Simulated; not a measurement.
# SiC/GaN/HfB2: a contact from a semiconductor to a metal, part 3 of 5

Aim: where the metal's Fermi level sits in the semiconductor's gap in SiC/GaN/HfB2, and what the stack passes. The semiconductor is SiC zinc blende(111), undoped, with its far face capped by hydrogen, and the metal is HfB2 AlB2(0001), with GaN zinc blende(111) between them (whole bilayers). After relaxation the nearest pair at the metal is B–Ga at 2.68 Å, at a slant. The common net has a side of 3.097 Å, which strains the semiconductor by +0.0 %, the layer between by -3.7 % and the metal by -1.7 %, against typed lattice constants near PBE's. The first steps treat the bulk crystals alone.

PBE DFT, plane waves, PAW files (the session's first sound run).

So far. Step 4 (Relaxing the interfaces): The largest force component on a free atom ends at 0.0035 eV/Å. At one or more of this run's solves the program warned of density in the dipole ramp over its bound, where dipole, forces and levels can be off.

### Step 5. T(E) from the semiconductor into the metal, atomic planes in the barrier 4, gap between the electrodes 7.32 Å

This step: PBE DFT, plane waves, PAW files; ballistic transmission by layer matching between semi-infinite leads.

System of this step: SiC/GaN/HfB2. The cell holds 37 atoms: 7 C, 7 Si, 2 N, 2 Ga, 12 B, 6 Hf and 1 H. Cell: a = 3.097 Å, b = 3.097 Å, c = 57.531 Å, α = 90.0°, β = 90.0°, γ = 120.0°. Regions: left electrode, 14 atoms (7 C and 7 Si); barrier, 4 atoms (2 N and 2 Ga); right electrode, 18 atoms (12 B and 6 Hf). Vacuum lies along c.

The semiconductor is one lead and the metal the other. The lead's open channels mark its band edges against the Fermi level.

Input file input.yaml:

```yaml
crystal:
  lattice:
    - [3.097, 0.0, 0.0]
    - [-1.5485, 2.6820806755, 0.0]
    - [0.0, 0.0, 57.5310333114]
  atoms:
    - { symbol: C, position: [0.66666667, 0.33333333, 0.1407935775] }
    - { symbol: Si, position: [0.0, 0.0, 0.1517808534] }
    - { symbol: C, position: [0.0, 0.0, 0.1847467674] }
    - { symbol: Si, position: [0.33333333, 0.66666667, 0.1957340433] }
    - { symbol: C, position: [0.33333333, 0.66666667, 0.2286999573] }
    - { symbol: Si, position: [0.66666667, 0.33333333, 0.2396872332] }
    - { symbol: C, position: [0.66666667, 0.33333333, 0.2726531472] }
    - { symbol: Si, position: [0.0, 0.0, 0.2836404231] }
    - { symbol: C, position: [0.0, 0.0, 0.316606337] }
    - { symbol: Si, position: [0.33333333, 0.66666667, 0.3275936129] }
    - { symbol: C, position: [0.33333333, 0.66666667, 0.3605595269] }
    - { symbol: Si, position: [0.66666667, 0.33333333, 0.3715468028] }
    - { symbol: C, position: [0.66666667, 0.33333333, 0.4047456056] }
    - { symbol: Si, position: [0.0, 0.0, 0.4151269342] }
    - { symbol: "N", position: [0.0, 0.0, 0.4461708637] }
    - { symbol: Ga, position: [0.33333333, 0.66666667, 0.4597336887] }
    - { symbol: "N", position: [0.33333333, 0.66666667, 0.4927772926] }
    - { symbol: Ga, position: [0.66666667, 0.33333333, 0.5072394996] }
    - { symbol: B, position: [0.0, 0.0, 0.5419319144] }
    - { symbol: B, position: [0.33333333, 0.66666667, 0.5426682555] }
    - { symbol: Hf, position: [0.66666667, 0.33333333, 0.5725160403] }
    - { symbol: B, position: [0.0, 0.0, 0.6032642486] }
    - { symbol: B, position: [0.33333333, 0.66666667, 0.6032642486] }
    - { symbol: Hf, position: [0.66666667, 0.33333333, 0.6338267252] }
    - { symbol: B, position: [0.0, 0.0, 0.6643892018] }
    - { symbol: B, position: [0.33333333, 0.66666667, 0.6643892018] }
    - { symbol: Hf, position: [0.66666667, 0.33333333, 0.6949516784] }
    - { symbol: B, position: [0.0, 0.0, 0.725514155] }
    - { symbol: B, position: [0.33333333, 0.66666667, 0.725514155] }
    - { symbol: Hf, position: [0.66666667, 0.33333333, 0.7560766316] }
    - { symbol: B, position: [0.0, 0.0, 0.7866391082] }
    - { symbol: B, position: [0.33333333, 0.66666667, 0.7866391082] }
    - { symbol: Hf, position: [0.66666667, 0.33333333, 0.8172015847] }
    - { symbol: B, position: [0.0, 0.0, 0.8477640613] }
    - { symbol: B, position: [0.33333333, 0.66666667, 0.8477640613] }
    - { symbol: Hf, position: [0.66666667, 0.33333333, 0.8783265379] }
    - { symbol: H, position: [0.66666667, 0.33333333, 0.1216734621] }
kpoints:
  mp_grid: { grid: [12, 12, 1] }
scf:
  occupations: { method: fermi_dirac, width: 0.1 }
  max_iter: 150
hamiltonian:
  xc: pbe
efield:
  axis: 3
  dipole_correction: true
output:
  transmission:
    kmesh: [18, 18]
    e_range: [-2.5, 2.5]
    de: 0.05
    leads: [[5, 7], [27, 30]]
  dos: { projected: true, e_range: [-6, 5], de: 0.05 }
  write_potential: true
  write_density: true
  volumetric_format: npy
  elf: true
```

On the command line:

```
$ dft run input.yaml --threads 4 --pin off --max-ram 16384MiB --backend cpu --events-out ev --progress --plain --runs-dir out
```

Numbers of over 12 decimals in the logs are rounded to 6 here.

What it wrote:

```text
[...]
Crystal: 37 atoms, lattice volume = 477.876 Å³
Basis set: ecut = 420 eV, 9301 PW (Γ)
Bands: 180, of which v1, the nominal top of the filled ones, is band 143 counted from 1 (142 counted from 0)
Symmetry: 6 space group operations
[...]
k-points: 19 of 144 (time reversal used)
[...]
SCF iter   1: F=—  HF=-110775.478586 eV  |F-HF|=—  |Δ(HF+E_count)|=         —  Δρ=4.51e-3  dr2=2.77e0  ethr=1.77e-3  p=-0.170 e·Å  D=-6.45e-2 V/Å  ΔV_dip=3.71 eV  dr2_dipole=2.75e0  V_vac-E_F(+/−)=5.49/1.80 eV  ⟨swp⟩=7.8  Hψ=17318  notcnv=0  defer=124
[...]
SCF iter  12: F=-110775.355877 eV  HF=-110775.355877 eV  |F-HF|=3.06e-9  |Δ(HF+E_count)|=   1.46e-9  Δρ=1.84e-6  dr2=2.02e-8  ethr=3.51e-11  p=-0.087 e·Å  D=-3.28e-2 V/Å  ΔV_dip=1.89 eV  dr2_dipole=1.80e-10  V_vac-E_F(+/−)=4.60/2.74 eV  ⟨swp⟩=19.8  Hψ=16049  notcnv=0
[...]
SCF 1 converged in 12 iterations: F = -110775.355877 eV  dr2 = 2.02e-8
[...]
transmission: 171 of 1702 steps passed
transmission: 343 of 1702 steps passed
[...]
transmission: 1702 of 1702 steps passed
WARN: The output density's exchange-correlation potential varies sharply where the density is thin. Do not read a vacuum level from v_tot or v_xc, or from such a field of the output density. On a cell that repeats whose density bears no net charge and no dipole along the vacuum's axis use v_es (v_loc + v_h of the components); under efield.dipole_correction with no amplitude use v_es + v_field, which holds any externa [...]
SCF converged after 12 iterations
Free energy (F): -110775.355877 eV
[...]
Internal energy: -110775.246595 eV  (E = F + TS)
E sigma→0 (E₀):  -110775.301236 eV
Entropy (-TS):   -0.109282 eV (-2.954 meV/atom)
Fermi energy:    11.314306 eV
Dipole field:    D = -0.032811 V/Å  (p = -0.086652 e·Å, saw-weighted, corrected)
Work function:   Φ+ = 4.6047 eV (in doubt: plateau slope 1.6e-1 eV/Å)   Φ− = 2.7410 eV
[...]
Vacuum region:   at the solve's end the planar-averaged density reaches 1.48e-3 e/Å³ inside the ramp window [0.9326, 0.0674] (bound 1e-5 e/Å³)
[...]
--- Band table (eV; the first three rows and the last of 19) ---
  k-point 0: bands = [... 139 lower, 11.0203, 11.6004, 12.0984, 12.0984, 12.3438, 12.4631, 12.4631, 12.6071, ... 33 higher]
  k-point 1: bands = [... 139 lower, 10.9260, 11.4354, 11.9428, 11.9516, 12.5174, 12.5827, 12.6314, 12.7349, ... 33 higher]
  k-point 2: bands = [... 139 lower, 10.5909, 10.7445, 11.1054, 11.1725, 12.4663, 12.6834, 12.9240, 13.1334, ... 33 higher]
  k-point 18: bands = [... 139 lower, 8.6549, 10.1860, 10.3739, 11.4926, 11.4926, 12.6914, 13.4026, 13.4272, ... 33 higher]
--- Transmission ---
  basis      : 73 plane waves across, 46 finite elements along
  points     : 37, standing for a mesh of 18 x 18
  energies   : 101 from -2.500000 to 2.500000 eV about the Fermi level, 0.050000 eV apart; the leads are filled to 0.000000 eV, and channels, transmission and decay are at 0.000000 eV
  crystal 0  : C1Si1, at the sites [5, 7], period 2.5287 Å, over 15.17 Å; its Hamiltonian steps by up to 119.5 meV: too much for a lead, lay more layers or, if its atoms are ordered, name the step of that order
    offset         : up to 0.0000 Å between an atom of the period and one for which it stands
    channels       : 2.777778e-2 a spin
    conductance    : none, the energies end too early or step too widely for 300 K: set another output.transmission.e_range or a lower de, or, where they end at an eighth of basis.ecutwfc, a higher one
    slowest decay  : 0.0644 /Å at (0.4444, 0.0556)
  crystal 1  : B2Hf1, at the sites [27, 30], period 3.5166 Å, over 17.58 Å; its Hamiltonian steps by up to 70.8 meV: too much for a lead, lay more layers or, if its atoms are ordered, name the step of that order
[...]
channels       : 2.438272e-1 a spin
[...]
slowest decay  : 0.0523 /Å at (0.1111, 0.0556)
  junction   : crystal 0 to crystal 1, 16.95 to 41.56 Å
    transmission   : 0.000000e0 a spin
[...]
```

The job ended after 3.7 min (4 threads of Arm Neoverse V1, shared host; peak memory 3.2 GiB).

Numbers from this step:

```
free energy                                         : -110775.3559 eV
Fermi energy                                        : 11.31 eV
level to which the leads are filled                 : 0 eV from the Fermi level
transmission at the Fermi level (a spin, zone mean) : 0
channels of the lower lead                          : 0.02778
channels of the upper lead                          : 0.2438
potential step in the lower lead                    : 119.5 meV
potential step in the upper lead                    : 70.8 meV
```

One spin. The transmission, zone mean by energy, zero at the Fermi level:

energy (eV), transmission, zone mean and a bar:
```
   -2.400      0.018 #####
   -2.200      0.014 ####
   -2.100      0.046 ############
   -2.000      0.008 ##
   -1.800      0.003 #
   -1.600      0.001 
   -1.400      0.000 
   -1.200      0.000 
   -1.000      0.000 
   -0.800      0.000 
   -0.600      0.000 
   -0.400      0.000 
   -0.200      0.000 
    0.000      0.000 
    0.200      0.000 
    0.400      0.000 
    0.600      0.039 ##########
    0.800      0.012 ###
    0.950      0.061 ################
    1.000      0.053 ##############
    1.200      0.037 ##########
    1.400      0.043 ############
    1.600      0.076 ####################
    1.800      0.095 #########################
    1.850      0.096 ##########################
    2.000      0.082 ######################
    2.200      0.079 #####################
    2.400      0.112 ##############################
```

One spin. Open channels, zone mean against energy, zero at the Fermi level:

```csv
energy (eV),lower lead,upper lead
-2.400,0.769,0.769
-2.200,0.620,0.806
-2.000,0.435,0.806
-1.800,0.287,0.731
-1.600,0.0648,0.806
-1.400,0,0.713
-1.200,0,0.602
-1.000,0,0.528
-0.800,0,0.540
-0.600,0,0.262
-0.400,0,0.225
-0.200,0,0.299
0.000,0.0278,0.244
0.200,0.0648,0.299
0.400,0.120,0.522
0.600,0.176,0.633
0.800,0.213,0.75
1.000,0.306,0.880
1.200,0.343,1.02
1.400,0.361,1.20
1.600,0.472,1.42
1.800,0.565,1.66
2.000,0.602,1.64
2.200,0.639,1.73
2.400,0.843,1.66
```

Projected DOS an atom over height of the atomic layer and energy from the Fermi level. Layers: H C Si C Si C Si C Si C Si C Si C Si N Ga N Ga B2 Hf B2 Hf B2 Hf B2 Hf B2 Hf B2 Hf; projections on atoms miss part of the total, and the computed bands can run out at the top of the range; a column is the mean of 2 neighbouring layers, the last of those left over.

Ten even steps from '_' (0.00 states/eV) to '@' (1.66 states/eV), each cell a mean:
```
..::................----======**
__..............::..----------++
..::........::......::------::++
....::::::..::::::::----::----**
________............::::--::::%%
______________....__..::::::::##
______________..__....::::::::++
__________________..::..::::::++
__________________............==
______________________________##
____________________________..@@
____________________....______--
__________________............--
..______________......::::..::++
......::....____::::::::::::--++
::------::::....::..::--------::
::----::----::::--..----::::::..
..--::--------::::..------==--::
::----------------..::::::::::..
..::--::----------..::::::::::..
::::::::::::::--::........::::..
::....::::::::::..............__
```
Columns: height of the atomic layer (Å) from 7.55 to 50.5 (not evenly spaced); rows upwards: energy from the Fermi level (eV) from -6 to 5.

ELF in the ca plane at fractional y = 0.333, with atoms of C and Si and Ga and Hf and H within 0.2 Å of it. It is the smooth field of the valence electrons, not physical close to the nuclei.

Ten even steps from '0' (0.02) to '9' (0.91), each cell a mean:
```
45531146864467898511233211123221113454225652
01100024322798568610000000011100111111158985
00000022132897126610000000001100011000179896
11110134422798568610001000011100111111158984
46531247874457898511233211133321123555224541
89853357874113576323564211256642136888631113
99963456764101343234675221357752137999852225
79852357874224677423564211246532136788621112
```
Columns run along c (16.0 Å, from fractional 0.31 to 0.59 of the cell), rows up along a (3.1 Å). Atoms in or near the plane, at fractional coordinates: Si at (0.37, 0.67), C at (0.40, 0.67), Ga at (0.51, 0.67), Hf at (0.57, 0.67).

Electrostatic potential energy in the ca plane at fractional y = 0.333, with atoms of C and Si and Ga and Hf and H within 0.2 Å of it. With pseudopotentials it is smooth inside the atoms' cores, unlike the true potential.

Ten even steps from '0' (-35 eV) to '9' (13 eV), each cell a mean:
```
99999999999754689877899999989999865679999974
99999999998400167302899999999998644458999851
99999999997200056000799999999998545458999841
99999999998500167313899999999999644468999851
99999989999865689878899999889999866689999975
89998778999988999987789998778999999999988998
78998777899999999987678988668999999999988999
89998878999988899987789998778999998899988998
```
Columns run along c (16.0 Å, from fractional 0.29 to 0.57 of the cell; values clipped at the 3rd and 97th percentile), rows up along a (3.1 Å). Atoms in or near the plane, at fractional coordinates: Si at (0.37, 0.67), C at (0.40, 0.67), Ga at (0.51, 0.67).

Valence density in the ca plane at fractional y = 0.333, with atoms of C and Si and Ga and Hf and H within 0.2 Å of it. It is the smooth field of the valence electrons, not physical close to the nuclei.

Ten even steps from '0' (0.0 e/Å³) to '9' (1.8 e/Å³), each cell a mean:
```
00000000000000000012344210011110001222112344
00000000000000000145797310000000001111235797
00000000000000000399998410000000001100246998
00000000000000000135687310000000001211134786
00000000000000000001244210011110011222112343
00000000000000000000122111123321112221100122
00000000000000000000011111124431112221000111
00000000000000000000122111123321111221101122
```
Columns run along c (16.0 Å, from fractional 0.01 to 0.29 of the cell), rows up along a (3.1 Å). Atoms in or near the plane, at fractional coordinates: C at (0.14, 0.67), Si at (0.24, 0.67), C at (0.27, 0.67), H at (0.12, 0.67).

The semiconductor's channels close between -1.55 and -0.15 eV. In the worse lead the potential repeats within 120 meV, which the program flags as too much for a lead, so a field runs through the lead, as a polar stacking gives, or the lead is short. At one or more of this run's solves the program warned of density in the dipole ramp over its bound, where dipole, forces and levels can be off.

[end of part 3 of 5]

[Logs are printed without paths, hosts, clocks, repeated set-up lines and the standing remarks that a program may print on its own settings, such as how far it seeks lower states.]

[Hosts, paths, dates, database ids (printed as entryN), source tags and the programs' standing remarks are cut or masked in the printed files.]
